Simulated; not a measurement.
# Levels of theory for the phonons of LuTlTeSe (built on the sites of a database entry of LuTlSe2), part 2 of 4

Aim: how much do the phonons of LuTlTeSe (built on the sites of a database entry of LuTlSe2) hang on the functional and the potentials, and what does each cost?

DFT PBEsol, scalar-relativistic, plane waves, PAW (the session's first sound run).

So far. Step 4 (Tight relaxation): The largest force component left is 0.22 meV/Å and the pressure is 0.001 GPa, within the tolerances set. The cell now holds 29.35 Å³/atom.

The structure was built from a prototype and need not be the compound's stable phase.

In doubt: the program warns that the response may not be converged on this k-mesh (steps 5, 7), which bears on the force constants and all frequencies.

## 5. Phonons at this level, cutoff 420 eV, k-mesh 6×6×6

Phonons at the base level, against which the other rungs are read.

Input file input.yaml:

```yaml
crystal:
  lattice:
    - [2.0805080054, 1.2011802006, 7.8288302601]
    - [-2.0805080054, 1.2011802006, 7.8288302601]
    - [0.0, -2.4023653703, 7.8288294977]
  atoms:
    - { symbol: Lu, position: [-0.0058030306, -0.0058030306, -0.0058030306] }
    - { symbol: Tl, position: [0.5023751056, 0.5023751056, 0.5023751056] }
    - { symbol: Te, position: [0.7376584165, 0.7376584165, 0.7376584165] }
    - { symbol: Se, position: [0.2657695085, 0.2657695085, 0.2657695085] }
kpoints:
  mp_grid: { grid: [6, 6, 6] }
hamiltonian:
  xc: pbesol
scf:
  occupations: { method: fixed }
output:
  eigenvalues: true
phonons:
  method: dfpt
  dielectric: true
  rigid_motions: translations
```

The run is started by

```
$ dft run input.yaml --threads 8 --pin off --max-ram 14336MiB --backend cpu --events-out ev --progress --plain --runs-dir out
```

Numbers of over 12 decimals in the logs are rounded to 6 here.

Log:

```text
[...]
Crystal: 4 atoms, lattice volume = 117.389 Å³
Basis set: ecut = 420 eV, 2271 PW (Γ), exchange–correlation on 120×120×120 points (8 copies of the dense FFT grid, shifted against one another)
Bands: 42, of which v1, the nominal top of the filled ones, is band 35 counted from 1 (34 counted from 0)
Symmetry: 6 space group operations
k-points: 68 of 216 (irreducible under 2 space group operations, time reversal used)
[...]
SCF iter   1: F=—  HF=-38237.352667 eV  |F-HF|=—  |Δ(HF+E_count)|=         —  Δρ=2.80e-3  dr2=1.66e-2  ethr=1.77e-3  ⟨swp⟩=5.2  Hψ=10451  notcnv=0  defer=245
[...]
SCF iter  11: F=-38237.346416 eV  HF=-38237.346416 eV  |F-HF|=3.64e-11  |Δ(HF+E_count)|=  1.02e-10  Δρ=1.53e-7  dr2=3.68e-11  ethr=1.00e-12  ⟨swp⟩=16.8  Hψ=25670  notcnv=0
SCF 1 converged in 11 iterations: F = -38237.346416 eV  dr2 = 3.68e-11
[...]
NSCF: frozen V_eff on 5 k-points
DFPT response loops at Γ: preconditioner auto → Resta (q_TF=auto, 2.503 Å⁻¹)  ε∞=9.9 (no band partly filled); β = 1.00, the filter's whole step (`scf.mixing.beta` (0.50) is not read by the response loops at its default; to damp them type it under 1.00, their step now; it binds the ground state too); Broyden in place of MSR1
── the response to a field inside a basis, on 12×12×12 k-points: an SCF that follows is theirs, and a resumed run solves both again ──
Bands: 36, of which v1, the nominal top of the filled ones, is band 35 counted from 1 (34 counted from 0)
k-points: 182 of 1728 (time reversal used)
[...]
Eigensolver: Dense (182 Hₖ)
SCF iter   1: F=—  HF=-38237.305909 eV  |F-HF|=—  |Δ(HF+E_count)|=         —  Δρ=2.28e-4  dr2=7.32e-5  ethr=1.00e-1
[...]
SCF iter   5: F=-38237.305903 eV  HF=-38237.305903 eV  |F-HF|=4.15e-9  |Δ(HF+E_count)|=   4.13e-8  Δρ=7.30e-6  dr2=8.39e-8  ethr=6.30e-10
SCF 1 converged in 5 iterations: F = -38237.305903 eV  dr2 = 8.39e-8
[...]
WARN: field response: ε∞ stands inside a basis, on 12×12×12 points; the force constants stand on the 6×6×6 k-mesh, whose period is 10.04 times the interband length at k = (-0.5000, -0.5000, -0.5000), direct gap 1.517 eV, under 14: take them and everything formed from them as unconverged, and compare with a denser kpoints.mp_grid
SCF converged after 11 iterations
Free energy (F): -38237.346416 eV
[...]
Internal energy: -38237.346416 eV  (E = F + TS)
E sigma→0 (E₀):  -38237.346416 eV
Fermi energy:    10.310151 eV
[...]
--- Band table (eV; the first three rows and the last of 68) ---
  k-point 0: bands = [... 31 lower, 7.4920, 8.0216, 9.4623, 9.4623, 12.0825, 12.0825, 12.1680, 13.0311, ... 3 higher]
  k-point 1: bands = [... 31 lower, 7.4542, 8.5405, 8.8600, 9.0718, 11.7298, 12.2865, 12.6035, 13.1236, ... 3 higher]
  k-point 2: bands = [... 31 lower, 7.3929, 7.6103, 8.6253, 8.7762, 11.2813, 12.1604, 12.6568, 13.1172, ... 3 higher]
  k-point 67: bands = [... 31 lower, 7.4133, 9.5514, 9.5514, 10.3102, 11.8268, 12.0547, 12.0547, 12.6009, ... 3 higher]
--- Phonons (Γ-DFPT): 8 representative perturbations + reference, on 68 of 216 k-points (Σ response iterations 30) ---
  k mesh reduced under 2 symmetry operations, with k and −k counted as one. Each operation leaves every solved perturbation unchanged. A smaller set is not considered because the run solves the response to a homogeneous field
  ASR residual: 1.783e-4 → 0.000e0 eV/Å²; symmetrization residual: 3.887e-4 eV/Å²
  ASR residual per site (eV/Å²): 7.81e-5 1.78e-4 4.68e-5 1.88e-5
  Γ frequencies (cm⁻¹): 0.00 0.00 0.00 43.66 43.66 65.24 99.11 99.11 126.69 126.69 138.02 150.74
  ε∞ (high-frequency dielectric tensor):
        9.831355     0.000000     0.000000
        0.000000     9.831355    -0.000000
        0.000000    -0.000000    10.433778
  ε⁰ (static dielectric tensor: ions relaxed, cell fixed):
       21.949401    -0.000000    -0.000000
       -0.000000    21.949401    -0.000001
       -0.000000    -0.000001    25.938384
  ε⁰ − ε∞ (ionic part):
       12.118046    -0.000000    -0.000000
       -0.000000    12.118046    -0.000001
       -0.000000    -0.000001    15.504606
  softest optical mode at Γ: 43.66 cm⁻¹; the repairs (sum rule, projections) moved no ω² at Γ by more than (4.04 cm⁻¹)²
  Born effective charges Z* (e; rows j = field, columns β = displacement):
    site 0:
         4.33962    0.00000    0.00000
         0.00000    4.33962    0.00000
         0.00000    0.00000    2.58462
    site 1:
         1.72714    0.00000    0.00000
        -0.00000    1.72714   -0.00000
         0.00000   -0.00000    3.34830
    site 2:
        -2.86495   -0.00000   -0.00000
        -0.00000   -2.86495   -0.00000
        -0.00000   -0.00000   -2.83739
    site 3:
        -3.20180   -0.00000   -0.00000
        -0.00000   -3.20180   -0.00000
        -0.00000   -0.00000   -3.09554
  Z* charge neutrality: 7.685e-3 e pre-enforcement
  solved inside a basis spanned on kpoints, on 12×12×12 k-points, its susceptibility summed on 14×14×14: ε∞ is read to err by 4.8e-2, Z* by 3.3e-2 e (field_mesh: kpoints solves on kpoints); Z* is corrected for what the basis lacks
  optical modes at Γ without the LO–TO term, one row a degenerate level:
      ω (cm⁻¹)  modes    IR ((D/Å)²/amu)
         43.66      2             0.4874
         65.24      1             2.9904
         99.11      2             5.0390
        126.69      2             9.0713
        138.02      1             0.0843
        150.74      1             3.3267
  optical modes at Γ + LO–TO along q̂ = [1.0000, 0.0000, 0.0000]:
      ω (cm⁻¹)  modes    IR ((D/Å)²/amu)
         43.66      1             0.2437
         45.94      1             0.0496
         65.24      1             2.9904
         99.11      1             2.5195
        107.19      1             0.2600
        126.69      1             4.5357
        138.02      1             0.0843
        150.74      1             3.3267
        166.33      1             6.9893
  optical modes at Γ + LO–TO along q̂ = [0.0000, 1.0000, 0.0000]:
      ω (cm⁻¹)  modes    IR ((D/Å)²/amu)
         43.66      1             0.2437
         45.94      1             0.0496
         65.24      1             2.9904
         99.11      1             2.5195
        107.19      1             0.2600
        126.69      1             4.5357
        138.02      1             0.0843
        150.74      1             3.3267
        166.33      1             6.9893
  optical modes at Γ + LO–TO along q̂ = [0.0000, 0.0000, 1.0000]:
      ω (cm⁻¹)  modes    IR ((D/Å)²/amu)
         43.66      2             0.4874
         89.23      1             1.4102
         99.11      2             5.0390
        126.69      2             9.0713
        138.26      1             0.0164
        173.50      1             4.9749
```

It took 3.2 min on 8 threads of Arm Neoverse V2, shared host; peak memory 2.4 GiB.

In the SCF lines HF is the Harris–Foulkes energy and dr2 the Hartree energy of the density residual, in eV; the loop may stop once dr2 is under the threshold and the program's other checks hold. Hψ counts applications of the Hamiltonian.

Numbers from this step:

```yaml
sum_rule_residual_before_enforcement: 1.78e-4 eV/Å²
miss_of_the_charge_sum_rule: 0.007685 e
estimated_error_of_the_dielectric_tensor: 0.04797
estimated_error_of_the_born_charges: 0.03254 e
point_group: 3m
highest_optical_mode_at_the_zone_centre_no_lo_to_term: 150.7 cm⁻¹
lowest_optical_zone_centre_mode: 43.66 cm⁻¹
mean_high_frequency_dielectric_constant: 10.03
largest_born_charge_third_of_the_trace: 3.755 e
mean_static_dielectric_constant: 23.28
top_of_the_zone_centre_spectrum_with_the_field: 173.5 cm⁻¹
```

Without the LO-TO term. Patterns of degenerate modes are one choice out of their space. Modes at Γ, with each element's share of the kinetic energy:

| mode | frequency (cm⁻¹) | symmetry | Lu % | Tl % | Te % | Se % |
| --- | --- | --- | --- | --- | --- | --- |
| 1 | 0.0 | acoustic | 30 | 35 | 22 | 13 |
| 2 | 0.0 | acoustic | 30 | 35 | 22 | 13 |
| 3 | 0.0 | acoustic | 30 | 35 | 22 | 13 |
| 4 | 43.7 | E | 22 | 64 | 7 | 6 |
| 5 | 43.7 | E | 22 | 64 | 7 | 6 |
| 6 | 65.2 | A1 | 8 | 63 | 16 | 14 |
| 7 | 99.1 | E | 27 | 1 | 70 | 3 |
| 8 | 99.1 | E | 27 | 1 | 70 | 3 |
| 9 | 126.7 | E | 21 | 0 | 1 | 77 |
| 10 | 126.7 | E | 21 | 0 | 1 | 77 |
| 11 | 138.0 | A1 | 10 | 0 | 60 | 30 |
| 12 | 150.7 | A1 | 53 | 2 | 3 | 43 |

Displacements in mode 5 (43.7 cm⁻¹), the largest set to 1:
```
Lu1 -0.63 -0.05  0.00
Tl2  1.00  0.08  0.00
Te3 -0.43 -0.03  0.00
Se4 -0.50 -0.04  0.00
```

Displacements in mode 7 (99.1 cm⁻¹), the largest set to 1:
```
Lu1 -0.53 -0.04  0.00
Tl2 -0.07 -0.01  0.00
Te3  1.00  0.08  0.00
Se4 -0.26 -0.02  0.00
```

Optical modes at the zone centre, without and with the macroscopic field of the longitudinal modes; each column is sorted by frequency, so a row need not hold one and the same mode. Modes with and without the field, by row:

| rank among optical modes | no field (cm⁻¹) | q along (1, 0, 0) (cm⁻¹) | q along (0, 0, 1) (cm⁻¹) |
| --- | --- | --- | --- |
| 1 | 43.7 | 43.7 | 43.7 |
| 2 | 43.7 | 45.9 | 43.7 |
| 3 | 65.2 | 65.2 | 89.2 |
| 4 | 99.1 | 99.1 | 99.1 |
| 5 | 99.1 | 107.2 | 99.1 |
| 6 | 126.7 | 126.7 | 126.7 |
| 7 | 126.7 | 138 | 126.7 |
| 8 | 138 | 150.7 | 138.3 |
| 9 | 150.7 | 166.3 | 173.5 |

High-frequency dielectric tensor:

```
 9.83  0.00  0.00
 0.00  9.83  0.00
 0.00  0.00 10.43
```

Born charge (rows field, columns displacement) (e), principal values of the symmetric part by kind of site:

| atom | atoms with these values | low | middle | high | mean |
| --- | --- | --- | --- | --- | --- |
| Lu1 | 1 | 2.58 | 4.34 | 4.34 | 3.75 |
| Tl2 | 1 | 1.73 | 1.73 | 3.35 | 2.27 |
| Te3 | 1 | -2.87 | -2.87 | -2.84 | -2.86 |
| Se4 | 1 | -3.20 | -3.20 | -3.10 | -3.17 |

In full for Lu1:

```
4.34 0.00 0.00
0.00 4.34 0.00
0.00 0.00 2.58
```

Transverse modes. Lines of the infrared spectrum (strongest = 100):

| position (cm⁻¹) | label | relative intensity |
| --- | --- | --- |
| 44 | E | 5.4 |
| 65 | A1 | 33 |
| 99 | E | 56 |
| 127 | E | 100 |
| 138 | A1 | 0.9 |
| 151 | A1 | 37 |

Acoustic zeros apart, the lowest mode solved is real, 43.7 cm⁻¹.

The log warns of the k mesh: “the force constants stand on the 6×6×6 k-mesh, whose period is 10.04 times the interband length at k = (-0.5000, -0.5000, -0.5000), direct gap 1.517 eV, under 14: take them and everything formed from them as unconverged”.

## 6. Relaxation at the next level, cutoff 420 eV, k-mesh 6×6×6

LDA is the simplest rung. It overbinds, so a smaller cell is to be expected. The cell is relaxed at this level first, starting from the base cell; the level goes from PBEsol, PAW to LDA, PAW.

This step: DFT LDA, scalar-relativistic, plane waves, PAW.

Changes to input.yaml since step 5:

```diff
@@ -13,3 +13,3 @@
 hamiltonian:
-  xc: pbesol
+  xc: lda
 scf:
@@ -17,6 +17,9 @@
 output:
+  forces: true
+  stress: true
   eigenvalues: true
-phonons:
-  method: dfpt
-  dielectric: true
-  rigid_motions: translations
+relax:
+  adjacent_minimum: "off"
+  f_tol: 0.001
+  max_steps: 60
+  cell: { stress_tol: 0.01 }
```

Log:

```text
[...]
Crystal: 4 atoms, lattice volume = 117.389 Å³
Basis set: ecut = 420 eV, 2271 PW (Γ), FFT grids on a1−a3, a2−a3, a3
Bands: 42, of which v1, the nominal top of the filled ones, is band 35 counted from 1 (34 counted from 0)
Symmetry: 6 space group operations
[...]
k-points: 32 of 216 (time reversal used)
[...]
cell:  # Å, volume = 112.8263 Å³
    - [2.055162, 1.186547, 7.711296]
    - [-2.055162, 1.186547, 7.711296]
    - [-7.879181341430453e-18, -2.373099, 7.711295]
  atoms:
    - { symbol: Lu, position: [-0.00590747, -0.00590747, -0.00590747] }
    - { symbol: Tl, position: [0.502686, 0.502686, 0.502686] }
    - { symbol: Te, position: [0.738136, 0.738136, 0.738136] }
    - { symbol: Se, position: [0.265085, 0.265085, 0.265085] }
[key lines of the parts left out:]
SCF converged after 9 iterations
Free energy (F): -37854.479052 eV
Fermi energy:    10.820884 eV
P = ⅓ Tr σ = -0.0037 GPa (-0.037 kbar)
```

Wall time 23 s (8 threads); peak memory 0.64 GiB.

Relaxation path:

| step | energy less that of the first step (eV) | largest force component (eV/Å) | pressure (GPa) | volume (Å³) |
| --- | --- | --- | --- | --- |
| 1 | 0.0000 | 0.0963 | -1.84 | 117.39 |
| 2 | -0.0156 | 0.2921 | 0.98 | 111.73 |
| 3 | -0.0265 | 0.0691 | 0.01 | 112.60 |
| 4 | -0.0271 | 0.0092 | -0.03 | 112.93 |
| 5 | -0.0271 | 0.0055 | 0.00 | 112.85 |
| 6 | -0.0271 | 0.0025 | 0.00 | 112.83 |
| 7 | -0.0271 | 0.0007 | 0.00 | 112.83 |
| 8* | -0.0261 | 0.0007 | 0.00 | 112.83 |

Relaxation steps marked * repeat the geometry before them on a plane-wave basis chosen anew for their cell, so energy and pressure can jump there.

Forces are held to the 6 operations that the run works with; a distortion that breaks them can't arise in this run.

| conventional cell, symmetrised | before | after | change |
| --- | --- | --- | --- |
| a (Å) | 4.161 | 4.110 | -1.2 % |
| b (Å) | 4.161 | 4.110 | -1.2 % |
| c (Å) | 23.486 | 23.134 | -1.5 % |
| volume (Å³/atom) | 29.35 | 28.21 | -3.9 % |

The atoms that moved most (Å, as changes of fractional coordinates times the final cell):

| atom | dx | dy | dz | length |
| --- | --- | --- | --- | --- |
| Se4 | 0.000 | 0.000 | -0.016 | 0.016 |
| Te3 | 0.000 | 0.000 | 0.011 | 0.011 |
| Tl2 | 0.000 | 0.000 | 0.007 | 0.007 |

This step gave:

| Property | Result |
| --- | --- |
| pressure | -0.003741 GPa |
| gap on the k-mesh | 0.4191 eV |
| volume per atom | 28.21 Å³ |
| direct gap on mesh | 1.409 eV |

The volume is 28.21 Å³/atom, -3.9 % against the base level.

## 7. Phonons at this level, cutoff 420 eV, k-mesh 6×6×6 (run 2)

Phonons at this level's own cell.

Input file input.yaml:

```yaml
crystal:
  lattice:
    - [2.0551624814, 1.1865469804, 7.7112959008]
    - [-2.0551624814, 1.1865469804, 7.7112959008]
    - [0.0, -2.3730988553, 7.7112951477]
  atoms:
    - { symbol: Lu, position: [-0.0059074657, -0.0059074657, -0.0059074657] }
    - { symbol: Tl, position: [0.5026864891, 0.5026864891, 0.5026864891] }
    - { symbol: Te, position: [0.7381356951, 0.7381356951, 0.7381356951] }
    - { symbol: Se, position: [0.2650852815, 0.2650852815, 0.2650852815] }
kpoints:
  mp_grid: { grid: [6, 6, 6] }
hamiltonian:
  xc: lda
scf:
  occupations: { method: fixed }
output:
  eigenvalues: true
phonons:
  method: dfpt
  dielectric: true
  rigid_motions: translations
```

Log:

```text
[...]
Crystal: 4 atoms, lattice volume = 112.826 Å³
Basis set: ecut = 420 eV, 2203 PW (Γ), exchange–correlation on 108×108×108 points (8 copies of the dense FFT grid, shifted against one another)
Bands: 42, of which v1, the nominal top of the filled ones, is band 35 counted from 1 (34 counted from 0)
Symmetry: 6 space group operations
k-points: 68 of 216 (irreducible under 2 space group operations, time reversal used)
[...]
optical modes at Γ + LO–TO along q̂ = [1.0000, 0.0000, 0.0000]:
      ω (cm⁻¹)  modes    IR ((D/Å)²/amu)
[...]
optical modes at Γ + LO–TO along q̂ = [0.0000, 1.0000, 0.0000]:
      ω (cm⁻¹)  modes    IR ((D/Å)²/amu)
[...]
optical modes at Γ + LO–TO along q̂ = [0.0000, 0.0000, 1.0000]:
      ω (cm⁻¹)  modes    IR ((D/Å)²/amu)
[...]
102.21      2             5.4448
        131.29      2             9.0490
        142.33      1             0.0145
        176.53      1             5.0996
[key lines of the parts left out:]
SCF converged after 11 iterations
Free energy (F): -37854.479053 eV
Fermi energy:    10.820883 eV
```

The job ended after 3.1 min (8 threads; peak memory 2.3 GiB; 23 min of CPU time).

Without the LO-TO term. Patterns of degenerate modes are one choice out of their space. Modes at Γ, with each element's share of the kinetic energy:

| mode | frequency (cm⁻¹) | symmetry | Lu % | Tl % | Te % | Se % |
| --- | --- | --- | --- | --- | --- | --- |
| 1 | 0.0 | acoustic | 30 | 35 | 22 | 13 |
| 2 | 0.0 | acoustic | 30 | 35 | 22 | 13 |
| 3 | 0.0 | acoustic | 30 | 35 | 22 | 13 |
| 4 | 46.5 | E | 23 | 64 | 7 | 6 |
| 5 | 46.5 | E | 23 | 64 | 7 | 6 |
| 6 | 70.2 | A1 | 8 | 63 | 16 | 13 |
| 7 | 102.2 | E | 28 | 1 | 70 | 2 |
| 8 | 102.2 | E | 28 | 1 | 70 | 2 |
| 9 | 131.3 | E | 20 | 0 | 2 | 78 |
| 10 | 131.3 | E | 20 | 0 | 2 | 78 |
| 11 | 142.1 | A1 | 10 | 0 | 60 | 30 |
| 12 | 153.9 | A1 | 52 | 2 | 3 | 44 |

The highest optical mode at the zone centre (no LO-TO term) is 153.9 cm⁻¹, +3.2 cm⁻¹ against the base run, at a volume -3.9 % from the base. Acoustic zeros apart, the lowest mode solved is real, 46.5 cm⁻¹.

The log warns of the k mesh: “the force constants stand on the 6×6×6 k-mesh, whose period is 9.88 times the interband length at k = (-0.5000, -0.5000, -0.5000), direct gap 1.409 eV, under 14: take them and everything formed from them as unconverged”.

## 8. Relaxation at the next level, cutoff 420 eV, k-mesh 6×6×6 (run 2)

PBE is the common GGA; it tends to give cells a little large. The cell is relaxed at this level first, starting from the base cell; the level goes from PBEsol, PAW to PBE, PAW.

This step: DFT PBE, scalar-relativistic, plane waves, PAW.

Input file input.yaml:

```yaml
crystal:
  lattice:
    - [2.0805080054, 1.2011802006, 7.8288302601]
    - [-2.0805080054, 1.2011802006, 7.8288302601]
    - [0.0, -2.4023653703, 7.8288294977]
  atoms:
    - { symbol: Lu, position: [-0.0058030306, -0.0058030306, -0.0058030306] }
    - { symbol: Tl, position: [0.5023751056, 0.5023751056, 0.5023751056] }
    - { symbol: Te, position: [0.7376584165, 0.7376584165, 0.7376584165] }
    - { symbol: Se, position: [0.2657695085, 0.2657695085, 0.2657695085] }
kpoints:
  mp_grid: { grid: [6, 6, 6] }
hamiltonian:
  xc: pbe
scf:
  occupations: { method: fixed }
output:
  forces: true
  stress: true
  eigenvalues: true
relax:
  adjacent_minimum: "off"
  f_tol: 0.001
  max_steps: 60
  cell: { stress_tol: 0.01 }
```

Log:

```text
[...]
Crystal: 4 atoms, lattice volume = 117.389 Å³
Basis set: ecut = 420 eV, 2271 PW (Γ), FFT grids on a1−a3, a2−a3, a3, exchange–correlation on 60×60×120 points (8 copies of the dense FFT grid, shifted against one another)
Bands: 42, of which v1, the nominal top of the filled ones, is band 35 counted from 1 (34 counted from 0)
Symmetry: 6 space group operations
[...]
cell:  # Å, volume = 125.4445 Å³
    - [2.125825, 1.227344, 8.013199]
    - [-2.125825, 1.227344, 8.013199]
    - [1.3133687908793026e-17, -2.454693, 8.013198]
  atoms:
    - { symbol: Lu, position: [-0.00564711, -0.00564711, -0.00564711] }
    - { symbol: Tl, position: [0.501643, 0.501643, 0.501643] }
    - { symbol: Te, position: [0.736487, 0.736487, 0.736487] }
    - { symbol: Se, position: [0.267517, 0.267517, 0.267517] }
[key lines of the parts left out:]
SCF converged after 11 iterations
Free energy (F): -38630.211375 eV
Fermi energy:    9.328022 eV
P = ⅓ Tr σ = 0.0008 GPa (0.008 kbar)
```

The job ended after 29 s (8 threads; peak memory 0.67 GiB).

Relaxation path:

| step | energy less that of the first step (eV) | largest force component (eV/Å) | pressure (GPa) | volume (Å³) |
| --- | --- | --- | --- | --- |
| 1 | 0.0000 | 0.0794 | 2.84 | 117.39 |
| 2 | -0.0467 | 0.3142 | -0.86 | 126.64 |
| 3 | -0.0616 | 0.0754 | -0.05 | 125.85 |
| 4 | -0.0631 | 0.0164 | 0.02 | 125.32 |
| 5 | -0.0632 | 0.0116 | 0.01 | 125.34 |
| 6 | -0.0633 | 0.0046 | 0.00 | 125.44 |
| 7 | -0.0633 | 0.0046 | 0.01 | 125.42 |
| 8 | -0.0633 | 0.0001 | 0.00 | 125.44 |
| 9* | -0.0649 | 0.0003 | 0.00 | 125.44 |

Relaxation steps marked * repeat the geometry before them on a plane-wave basis chosen anew for their cell, so energy and pressure can jump there.

Forces are held to the 6 operations that the run works with; a distortion that breaks them can't arise in this run.

| conventional cell, symmetrised | before | after | change |
| --- | --- | --- | --- |
| a (Å) | 4.161 | 4.252 | +2.2 % |
| b (Å) | 4.161 | 4.252 | +2.2 % |
| c (Å) | 23.486 | 24.040 | +2.4 % |
| volume (Å³/atom) | 29.35 | 31.36 | +6.9 % |

The atoms that moved most (Å, as changes of fractional coordinates times the final cell):

| atom | dx | dy | dz | length |
| --- | --- | --- | --- | --- |
| Se4 | 0.000 | 0.000 | 0.042 | 0.042 |
| Te3 | 0.000 | 0.000 | -0.028 | 0.028 |
| Tl2 | 0.000 | 0.000 | -0.018 | 0.018 |

Final coordinates:

```xyz
4
Lattice="2.1258 1.2273 8.0132 -2.1258 1.2273 8.0132 0.0000 -2.4547 8.0132" Properties=species:S:1:pos:R:3 pbc="T T T"
Lu    0.0000    0.0000   -0.1358
Tl    0.0000    0.0000   12.0593
Te    0.0000    0.0000   17.7048
Se    0.0000    0.0000    6.4310
```

The volume is 31.36 Å³/atom, +6.9 % against the base level.

(Part 2 of 4 ends here.)

[Logs are printed without paths, hosts, clocks, repeated set-up lines and the standing remarks that a program may print on its own settings, such as how far it seeks lower states.]

[Hosts, paths, dates, database ids (printed as entryN), source tags and the programs' standing remarks are cut or masked in the printed files.]
